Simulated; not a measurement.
**1T-NiSe2 monolayer in a perpendicular field**

Aim: how the 1T-NiSe2 monolayer screens a field along its normal, and what the field does to its bands. A positive field points along +c.

Program: an electronic-structure code. Level of theory: plane-wave DFT, PBE-D3(BJ), built-in PAW, in the first sound run; inputs show where later runs differ. Results are calculated unless marked as measured.

## 1. The structure

The cell holds 3 atoms: 2 Se and 1 Ni. Cell: a = 3.550 Å, b = 3.550 Å, c = 35.441 Å, α = 90.0°, β = 90.0°, γ = 120.0°. Vacuum lies along c.

## 2. Relaxation

The starting cell is a guess, so the in-plane lattice and the atoms are relaxed first, with the slab cut off from its images along the normal.

input.yaml

```yaml
crystal:
  lattice:
    - [3.55, 0.0, 0.0]
    - [-1.775, 3.0743901834, 0.0]
    - [0.0, 0.0, 35.4414840308]
  atoms:
    - { symbol: Se, position: [0.6666666667, 0.3333333333, 0.4683776781] }
    - { symbol: Ni, position: [0.0, 0.0, 0.5] }
    - { symbol: Se, position: [0.3333333333, 0.6666666667, 0.5316223219] }
  periodic: [true, true, false]
kpoints:
  mp_grid: { grid: [12, 12, 1] }
hamiltonian:
  xc: pbe
  dispersion: d3bj
scf:
  occupations: { method: fermi_dirac, width: 0.05 }
  convergence: { dr2_threshold: 1.0e-09 }
relax:
  f_tol: 0.004
  max_steps: 90
  cell: {}
output:
  write_potential: true
  write_density: true
  volumetric_format: npy
```

The run is started by

```console
> dft run input.yaml --threads 4 --pin off --max-ram 6144MiB --backend cpu --events-out ev --progress --plain --runs-dir out
```

Numbers of over 12 decimals in the logs are rounded to 6 here.

The program printed:

```text
Warning: relax.cell: scf.convergence.dr2_threshold = 1e-9 eV is looser than the 2.00194948056e-10 eV advised for a relaxation that steers and ends on the stress (1e-10 eV for each atom of the cell: 3, times the square of relax.cell.stress_2d_tol = 0.05 N/m over 12.2 Å (the atoms' height at the walk's start and 5 Å past either face), 4.084e-2 GPa, over a crystal's default 0.05). What an SCF threshold leaves in a stress goes as its square root, and in the free energy as the threshold itself, and one threshold admits the most on a small cell: [figures from the program's tests cut] Set scf.convergence.dr2_threshold to 2.00194948056e-10 eV or tighter. [rest of the remark cut]
Engine: dft, aarch64-unknown-linux-gnu
Pseudopotentials: kind: paw
Pseudopotential: Se, paw, valence charge 16, recommended cutoff 420 eV (normal), Se.paw
Pseudopotential: Ni, paw, valence charge 18, recommended cutoff 420 eV (normal), Ni.paw
Functional definition: PBE
  parameter kappa = 0.804
  parameter beta = 0.066725
  exchange = pbe_x(kappa = kappa, mu = beta*pi^2/3)
  correlation = pbe_c(beta = beta)
Crystal: 3 atoms, lattice volume = 386.811 Å³
Basis set: ecut = 420 eV, 7481 PW (Γ), exchange–correlation on 48×48×480 points (8 copies of the dense FFT grid, shifted against one another)
Bands: 30, of which v1, the nominal top of the filled ones, is band 25 counted from 1 (24 counted from 0)
Symmetry: 12 space group operations
Space group: P-3m1 (ITA 164), of the structure as read, at distance tolerance 7.3e-5 Å
k-points: 19 of 144
Non-local potential: Se, projectors of the file, l = 0: 2, l = 1: 2, l = 2: 3, l = 3: 1
Non-local potential: Ni, projectors of the file, l = 0: 3, l = 1: 2, l = 2: 3, l = 3: 1
PAW form: soft (Blöchl's): semilocal exchange-correlation on the pseudo side does not see the compensation charge
PAW one-centre angular grid: Se, 590 points (default); XC on 64 Gauss nodes
PAW one-centre angular grid: Ni, 590 points (default); XC on 64 Gauss nodes
Initial density: superposition of atomic densities (neutral atoms: chi_scale 0, normalization atom), corrected by the library's trained network
Initial wavefunctions: pseudopotential atomic-orbital guess
Functional: x = pbe(κ = 0.804, μ = 0.219515), c = pbe(β = 0.066725)
SCF iter   1: F=—  HF=-16779.263462 eV  |F-HF|=—  |Δ(HF+E_count)|=         —  Δρ=3.42e-3  dr2=3.68e-2  ethr=1.77e-3  ⟨swp⟩=13.4  Hψ=3531  notcnv=0
preconditioner: auto → LDOS  [insulator: Δε(μ)=0.393 eV  Ē_g=8.981 eV  σ=0.050 eV  W_gap=0.96  n_scr=20 (ndim 8)  ℏωp=8.9 eV  f_vac=0.829  D(μ)=0.10/eV (n_scr^D=2)  ε∞_Penn≈2.0  β→1.0]
SCF iter   2: F=—  HF=-16779.268572 eV  |F-HF|=—  |Δ(HF+E_count)|=   5.11e-3  Δρ=7.91e-3  dr2=1.81e-1  ethr=7.35e-5  ⟨swp⟩=4.2  Hψ=1606  notcnv=0
SCF iter   3: F=—  HF=-16779.256038 eV  |F-HF|=—  |Δ(HF+E_count)|=   1.25e-2  Δρ=2.78e-3  dr2=2.26e-2  ethr=7.35e-5  ⟨swp⟩=3.6  Hψ=1317  notcnv=0
SCF iter   4: F=—  HF=-16779.254000 eV  |F-HF|=—  |Δ(HF+E_count)|=   2.04e-3  Δρ=2.97e-4  dr2=2.91e-4  ethr=4.52e-5  ⟨swp⟩=2.9  Hψ=953  notcnv=0
SCF iter   5: F=—  HF=-16779.253875 eV  |F-HF|=—  |Δ(HF+E_count)|=   1.26e-4  Δρ=2.40e-4  dr2=1.35e-4  ethr=5.82e-7  ⟨swp⟩=3.0  Hψ=964  notcnv=0
SCF iter   6: F=—  HF=-16779.253855 eV  |F-HF|=—  |Δ(HF+E_count)|=   1.99e-5  Δρ=4.73e-5  dr2=4.58e-6  ethr=2.70e-7  ⟨swp⟩=2.9  Hψ=817  notcnv=0
SCF iter   7: F=—  HF=-16779.253910 eV  |F-HF|=—  |Δ(HF+E_count)|=   5.48e-5  Δρ=7.21e-5  dr2=1.63e-5  ethr=9.17e-9  ⟨swp⟩=3.5  Hψ=1315  notcnv=0
SCF iter   8: F=—  HF=-16779.253908 eV  |F-HF|=—  |Δ(HF+E_count)|=   1.56e-6  Δρ=7.67e-6  dr2=2.15e-7  ethr=9.17e-9  ⟨swp⟩=3.2  Hψ=942  notcnv=0
SCF iter   9: F=—  HF=-16779.253908 eV  |F-HF|=—  |Δ(HF+E_count)|=   1.44e-7  Δρ=6.67e-7  dr2=3.43e-9  ethr=4.29e-10  ⟨swp⟩=2.8  Hψ=929  notcnv=0
SCF iter  10: F=-16779.253908 eV  HF=-16779.253908 eV  |F-HF|=6.48e-10  |Δ(HF+E_count)|=   9.55e-9  Δρ=1.29e-7  dr2=4.35e-11  ethr=2.00e-12  ⟨swp⟩=12.4  Hψ=4543  notcnv=0
SCF 1 converged in 10 iterations: F = -16779.253908 eV  dr2 = 4.35e-11
  greatest PAW one-centre occupation: 1.000 electrons in one spin orbital (limit 2), on the Ni atom at site 1 (counted from 0), in its partial waves of l = 1
relax step   1: F+E_penalty+E_count = -16779.25390828 eV  Δ(F+E_penalty+E_count) = +0.000e0 eV  max|allowed force component| = 1.262e0 eV/Å  Δτ_max = 0.0000 Å  P = +1.935 N/m  Ω = 386.811 Å³  fix = [c, alpha, beta]  reactions: c +0.000 N/m  (10 SCF iters, accepted)
Crystal: 3 atoms, lattice volume = 373.921 Å³
Basis set: ecut = 420 eV, 7277 PW (Γ), exchange–correlation on 48×48×480 points (8 copies of the dense FFT grid, shifted against one another)
Initial density: handed on by an earlier stage of this run
Initial wavefunctions: those handed on with the density
iter 1 solved again at ethr=8.96e-5 eV; its pass at ethr=3.10e-3 eV (dr2=4.48e-2 eV) is discarded
SCF iter   1: F=—  HF=-16779.406890 eV  |F-HF|=—  |Δ(HF+E_count)|=         —  Δρ=5.67e-3  dr2=4.64e-2  ethr=8.96e-5  ⟨swp⟩=3.0  Hψ=3797  notcnv=0
preconditioner: auto → LDOS  [metal: Δε(μ)=0.097 eV  Ē_g=8.802 eV  σ=0.050 eV  W_gap=0.39  n_scr=22 (ndim 8)  ℏωp=9.0 eV  f_vac=0.820  D(μ)=0.60/eV (n_scr^D=6)  β→1.0]
SCF iter   2: F=—  HF=-16779.413919 eV  |F-HF|=—  |Δ(HF+E_count)|=   7.03e-3  Δρ=7.41e-3  dr2=1.44e-1  ethr=8.96e-5  ⟨swp⟩=3.2  Hψ=1203  notcnv=0  recentre
SCF iter   3: F=—  HF=-16779.402609 eV  |F-HF|=—  |Δ(HF+E_count)|=   1.13e-2  Δρ=3.29e-3  dr2=2.62e-2  ethr=8.96e-5  ⟨swp⟩=3.5  Hψ=1391  notcnv=0  defer=1
SCF iter   4: F=—  HF=-16779.400512 eV  |F-HF|=—  |Δ(HF+E_count)|=   2.10e-3  Δρ=3.39e-4  dr2=3.85e-4  ethr=5.23e-5  ⟨swp⟩=2.2  Hψ=894  notcnv=0  defer=1
SCF iter   5: F=—  HF=-16779.400494 eV  |F-HF|=—  |Δ(HF+E_count)|=   1.85e-5  Δρ=9.40e-5  dr2=2.79e-5  ethr=7.70e-7  ⟨swp⟩=3.1  Hψ=1208  notcnv=0  defer=1
SCF iter   6: F=—  HF=-16779.400507 eV  |F-HF|=—  |Δ(HF+E_count)|=   1.32e-5  Δρ=1.70e-5  dr2=1.19e-6  ethr=5.58e-8  ⟨swp⟩=3.3  Hψ=1109  notcnv=0  defer=1
SCF iter   7: F=—  HF=-16779.400536 eV  |F-HF|=—  |Δ(HF+E_count)|=   2.94e-5  Δρ=2.87e-6  dr2=4.08e-8  ethr=2.38e-9  ⟨swp⟩=3.2  Hψ=1073  notcnv=0  defer=1
SCF iter   8: F=—  HF=-16779.400537 eV  |F-HF|=—  |Δ(HF+E_count)|=   6.22e-7  Δρ=2.61e-6  dr2=1.77e-8  ethr=8.16e-11  ⟨swp⟩=3.1  Hψ=1197  notcnv=0  defer=1
SCF iter   9: F=—  HF=-16779.400537 eV  |F-HF|=—  |Δ(HF+E_count)|=   2.23e-7  Δρ=6.15e-7  dr2=1.17e-9  ethr=3.54e-11  ⟨swp⟩=2.3  Hψ=795  notcnv=0  defer=1
SCF iter  10: F=-16779.400537 eV  HF=-16779.400537 eV  |F-HF|=4.81e-9  |Δ(HF+E_count)|=   1.03e-9  Δρ=1.10e-7  dr2=3.48e-11  ethr=2.00e-12  ⟨swp⟩=10.4  Hψ=3910  notcnv=0
[...]
SCF iter   2: F=—  HF=-16779.401251 eV  |F-HF|=—  |Δ(HF+E_count)|=   1.64e-5  Δρ=7.46e-5  dr2=9.23e-6  ethr=1.52e-7  ⟨swp⟩=2.3  Hψ=1110  notcnv=0
SCF iter   3: F=—  HF=-16779.401248 eV  |F-HF|=—  |Δ(HF+E_count)|=   3.14e-6  Δρ=2.56e-5  dr2=1.88e-6  ethr=1.85e-8  ⟨swp⟩=3.0  Hψ=1203  notcnv=0
SCF iter   4: F=—  HF=-16779.401277 eV  |F-HF|=—  |Δ(HF+E_count)|=   2.93e-5  Δρ=2.13e-5  dr2=1.01e-6  ethr=3.77e-9  ⟨swp⟩=3.0  Hψ=1231  notcnv=0
SCF iter   5: F=—  HF=-16779.401277 eV  |F-HF|=—  |Δ(HF+E_count)|=   2.03e-7  Δρ=3.60e-6  dr2=1.27e-7  ethr=2.01e-9  ⟨swp⟩=2.1  Hψ=740  notcnv=0
SCF iter   6: F=—  HF=-16779.401277 eV  |F-HF|=—  |Δ(HF+E_count)|=   7.07e-8  Δρ=1.23e-6  dr2=9.29e-9  ethr=2.53e-10  ⟨swp⟩=3.3  Hψ=1035  notcnv=0
SCF iter   7: F=—  HF=-16779.401277 eV  |F-HF|=—  |Δ(HF+E_count)|=   4.85e-8  Δρ=7.61e-7  dr2=2.68e-9  ethr=1.86e-11  ⟨swp⟩=3.3  Hψ=1266  notcnv=0
SCF iter   8: F=-16779.401277 eV  HF=-16779.401277 eV  |F-HF|=5.17e-10  |Δ(HF+E_count)|=   1.23e-8  Δρ=2.39e-7  dr2=1.70e-10  ethr=2.00e-12  ⟨swp⟩=10.7  Hψ=3864  notcnv=0
SCF 3 converged in 8 iterations: F = -16779.401277 eV  dr2 = 1.70e-10
relax step   3: F+E_penalty+E_count = -16779.40127707 eV  Δ(F+E_penalty+E_count) = -7.399e-4 eV  max|allowed force component| = 1.693e-2 eV/Å  Δτ_max = 0.0083 Å  P = -0.042 N/m  Ω = 374.360 Å³  energy of the carried Pulay correction = +2.810e-4 eV  fix = [c, alpha, beta]  reactions: c -0.000 N/m  (8 SCF iters, accepted)
[...]
relax step   4: F+E_penalty+E_count = -16779.40130456 eV  Δ(F+E_penalty+E_count) = -2.749e-5 eV  max|allowed force component| = 3.701e-4 eV/Å  Δτ_max = 0.0020 Å  P = -0.001 N/m  Ω = 374.465 Å³  energy of the carried Pulay correction = +2.786e-4 eV  fix = [c, alpha, beta]  reactions: c -0.000 N/m  (6 SCF iters, accepted)
Initial wavefunctions: pseudopotential atomic-orbital guess (no wavefunctions were taken with the density)
iter 1 solved again at ethr=3.96e-7 eV; its pass at ethr=3.10e-3 eV (dr2=1.98e-4 eV) is discarded
SCF iter   1: F=—  HF=-16779.400990 eV  |F-HF|=—  |Δ(HF+E_count)|=         —  Δρ=1.10e-5  dr2=7.91e-8  ethr=3.96e-7  ⟨swp⟩=5.9  Hψ=5421  notcnv=0
eigensolver tolerance schedule: the retry pair's looser diagonalisation over-reported the residual by 2505.88 of it (diagonalisation noise at 0.47 of the residual, at the tolerance the schedule requests for it); recorded, not acted on — ethr = c·dr2/N_el stays at c = 1.0e-1
preconditioner: auto → LDOS  [metal: Δε(μ)=0.092 eV  Ē_g=8.823 eV  σ=0.050 eV  W_gap=0.37  n_scr=22 (ndim 8)  ℏωp=9.0 eV  f_vac=0.821  D(μ)=0.61/eV (n_scr^D=6)  β→1.0]
SCF iter   2: F=—  HF=-16779.401045 eV  |F-HF|=—  |Δ(HF+E_count)|=   5.47e-5  Δρ=6.56e-5  dr2=1.13e-5  ethr=1.58e-10  ⟨swp⟩=5.1  Hψ=1941  notcnv=0
SCF iter   3: F=—  HF=-16779.401043 eV  |F-HF|=—  |Δ(HF+E_count)|=   2.24e-6  Δρ=3.70e-5  dr2=3.92e-6  ethr=1.58e-10  ⟨swp⟩=4.0  Hψ=1384  notcnv=0
SCF iter   4: F=—  HF=-16779.401044 eV  |F-HF|=—  |Δ(HF+E_count)|=   8.28e-7  Δρ=1.02e-5  dr2=2.68e-7  ethr=1.58e-10  ⟨swp⟩=3.0  Hψ=1238  notcnv=0
SCF iter   5: F=—  HF=-16779.401044 eV  |F-HF|=—  |Δ(HF+E_count)|=   1.76e-7  Δρ=2.05e-6  dr2=1.29e-8  ethr=1.58e-10  ⟨swp⟩=2.5  Hψ=928  notcnv=0
SCF iter   6: F=—  HF=-16779.401044 eV  |F-HF|=—  |Δ(HF+E_count)|=   5.21e-8  Δρ=7.39e-7  dr2=1.38e-9  ethr=2.57e-11  ⟨swp⟩=2.1  Hψ=745  notcnv=0
iter 7 met the thresholds in force, and the SCF goes on: an eigenvalue changes by 2.16 meV, over its tolerance of 1.05 meV (output.eigenvalues, Limitations)
SCF iter   7: F=-16779.401044 eV  HF=-16779.401044 eV  |F-HF|=3.60e-10  |Δ(HF+E_count)|=   5.90e-9  Δρ=1.53e-7  dr2=5.59e-11  ethr=2.00e-12  ⟨swp⟩=16.9  Hψ=4557  notcnv=0
iter 8 met the thresholds in force, and the SCF goes on: an eigenvalue changes by 1.86 meV, over its tolerance of 1.00 meV (output.eigenvalues, Limitations)
SCF iter   8: F=-16779.401044 eV  HF=-16779.401044 eV  |F-HF|=3.75e-10  |Δ(HF+E_count)|=    0.00e0  Δρ=9.78e-9  dr2=2.13e-13  ethr=1.00e-12  ⟨swp⟩=8.0  Hψ=3293  notcnv=0
Mixer restart at iter 8: flushing history
SCF iter   9: F=-16779.401044 eV  HF=-16779.401044 eV  |F-HF|=1.46e-11  |Δ(HF+E_count)|=  5.31e-10  Δρ=4.26e-8  dr2=7.47e-12  ethr=1.00e-12  ⟨swp⟩=6.8  Hψ=3039  notcnv=0
SCF 5 converged in 9 iterations: F = -16779.401044 eV  dr2 = 7.47e-12
relax step   5: F+E_penalty+E_count = -16779.40104392 eV  Δ(F+E_penalty+E_count) = +2.606e-4 eV  max|allowed force component| = 4.936e-4 eV/Å  Δτ_max = 0.0000 Å  P = +0.000 N/m  Ω = 374.465 Å³  fix = [c, alpha, beta]  reactions: c +0.000 N/m  stress off target by 3.84e-4 N/m on what of the cell is left free  SCF on the basis re-selected at this cell (its energy is not comparable with the rows above)  (9 SCF iters)
basis re-selected at this cell: Δ(F+E_penalty+E_count) = +2.606e-4 eV, ΔP = +0.001 N/m vs the last step (what re-selecting the basis moved, of the pressure what is left beyond the Pulay correction that the steps carried, after the strain that the cell walked since its last selection, with what the two solves' SCF thresholds leave and, on support functions, any second-order correction that the steps lacked; it is no m [...]
SCF converged after 9 iterations
an eigenvalue changed by more than its tolerance at an iteration that met the thresholds in force, so the SCF went on 2 times, its first undamped step at iteration 8: the last check found none over its tolerance
Free energy (F): -16779.401044 eV
Harris-Foulkes:  -16779.401044 eV  (|F-HF|=1.46e-11)
Internal energy: -16779.395370 eV  (E = F + TS)
E sigma→0 (E₀):  -16779.398207 eV
Entropy (-TS):   -0.005674 eV (-1.891 meV/atom)
Fermi energy:    -4.898147 eV
--- Per-component energies (eV) ---
  E_band       = -1911.208635
  E_kinetic    = 518.601209
  E_local      = -171273.848942  (includes V_loc(G=0)·N_el)
  E_nonlocal   = -556.568280
  E_hartree    = 84896.024960
  E_xc         = -292.927115
  E_vxc        = -305.325587  (∫ρ·V_xc dr)
  E_paw        = -5451.647633  (= ΣΔE_a)
  E_vpaw       = -86.115861  (= ΣTr[D̂ρ^β])
  E_aug_tail   = -0.000647  (compensation charges beyond the density's cutoff)
  E_ewald      = 75381.766903
  E_disp       = -0.795825  (pairwise vdW)
  E_smearing   = -0.005674  (= −TS)
  E_closure    = -0.000000  (closes the sum)
  Σ components = -16779.401044   (vs F -16779.401044, Δ=0.00e0)
--- Forces (eV/Å), atoms counted from 1 ---
  atom   1  Se     0.00000000     0.00000000    -0.00049358
  atom   2  Ni     0.00000000     0.00000000     0.00000000
  atom   3  Se     0.00000000    -0.00000000     0.00049358
  max |Σ_I F_I| component: 5.78e-19 eV/Å
--- 2D stress c σ (N/m, compression-positive) ---
        0.000384      -0.000000       0.000000
       -0.000000       0.000384       0.000000
        0.000000       0.000000       0.000000
  P = ½ c Tr σ = 0.0004 N/m
--- Band table (eV; the first three rows and the last of 19) ---
  k-point 0: bands = [... 21 lower, -6.6972, -5.9858, -4.9026, -4.9026, -3.3440, -3.3440, -0.7186, -0.3831, ... 1 higher]
  k-point 1: bands = [... 21 lower, -6.7773, -5.8549, -5.3038, -5.0233, -3.7658, -3.3903, -0.5578, -0.2766, ... 1 higher]
  k-point 2: bands = [... 21 lower, -7.0127, -5.9761, -5.5450, -5.3630, -4.5669, -3.4747, -0.1862, 0.0073, ... 1 higher]
  k-point 18: bands = [... 21 lower, -8.1355, -7.3307, -6.6589, -6.6589, -4.4982, -4.4982, 1.0163, 2.7156, ... 1 higher]
  the weakly bound empty levels are not read free of the cell's end (no_gap_told)
--- Relaxed structure (4 steps of the walk, 4 accepted, 1 SCFs on fresh bases) ---
  F+E_penalty+E_count = -16779.40104392 eV   max|allowed force component| = 4.936e-4 eV/Å   (the final SCF, on the basis selected at the relaxed cell)
  cell:  # Å, volume = 374.4653 Å³
    - [3.492887, 0, 0]
    - [-1.746443, 3.024929, 0]
    - [0, 0, 35.4414840308]
  atoms:
    - { symbol: Se, position: [0.666667, 0.333333, 0.464487] }
    - { symbol: Ni, position: [0, 0, 0.500000] }
    - { symbol: Se, position: [0.333333, 0.666667, 0.535513] }
```

Elapsed: 20 s, on 4 threads of Arm Neoverse V1, shared host; peak memory 0.78 GiB.

Step by step:

| step | energy less that of the first step (eV) | largest force component (eV/Å) | volume (Å³) |
| --- | --- | --- | --- |
| 1 | 0.0000 | 1.2618 | 386.81 |
| 2 | -0.1466 | 0.0851 | 373.92 |
| 3 | -0.1474 | 0.0169 | 374.36 |
| 4 | -0.1474 | 0.0004 | 374.47 |
| 5* | -0.1471 | 0.0005 | 374.47 |

Relaxation steps marked * repeat the geometry before them on a plane-wave basis chosen anew for their cell, so energy and pressure can jump there.

Forces are held to the 12 operations that the run works with; a distortion that breaks them can't arise in this run.

| cell as run | before | after | change |
| --- | --- | --- | --- |
| a (Å) | 3.550 | 3.493 | -1.6 % |
| b (Å) | 3.550 | 3.493 | -1.6 % |

The atoms that moved most (Å, along periodic axes as changes of fractional coordinates times the final cell, across vacuum about the mean position):

| atom | dx | dy | dz | length |
| --- | --- | --- | --- | --- |
| Se1 | 0.000 | 0.000 | -0.138 | 0.138 |
| Se3 | 0.000 | 0.000 | 0.138 | 0.138 |

Final coordinates:

```xyz
3
Lattice="3.4929 0.0000 0.0000 -1.7464 3.0249 0.0000 0.0000 0.0000 35.4415" Properties=species:S:1:pos:R:3
Se    1.7464    1.0083   16.4621
Ni    0.0000    0.0000   17.7207
Se    0.0000    2.0166   18.9794
```

This step gave:

```yaml
energy_at_zero_smearing: -16779.3982 eV
```

The lattice constant a goes from 3.550 to 3.493 Å.

(Part 1 of 4 ends here.)

[Logs are printed without paths, hosts, clocks, repeated set-up lines and the standing remarks that a program may print on its own settings, such as how far it seeks lower states.]

[Hosts, paths, dates, database ids (printed as entryN), source tags and the programs' standing remarks are cut or masked in the printed files.]

[Maps of the electrostatic potential energy from the program leave out the sawtooth potential of an applied field or a dipole correction, so their vacuum need not be flat; planar profiles and work functions include it.]
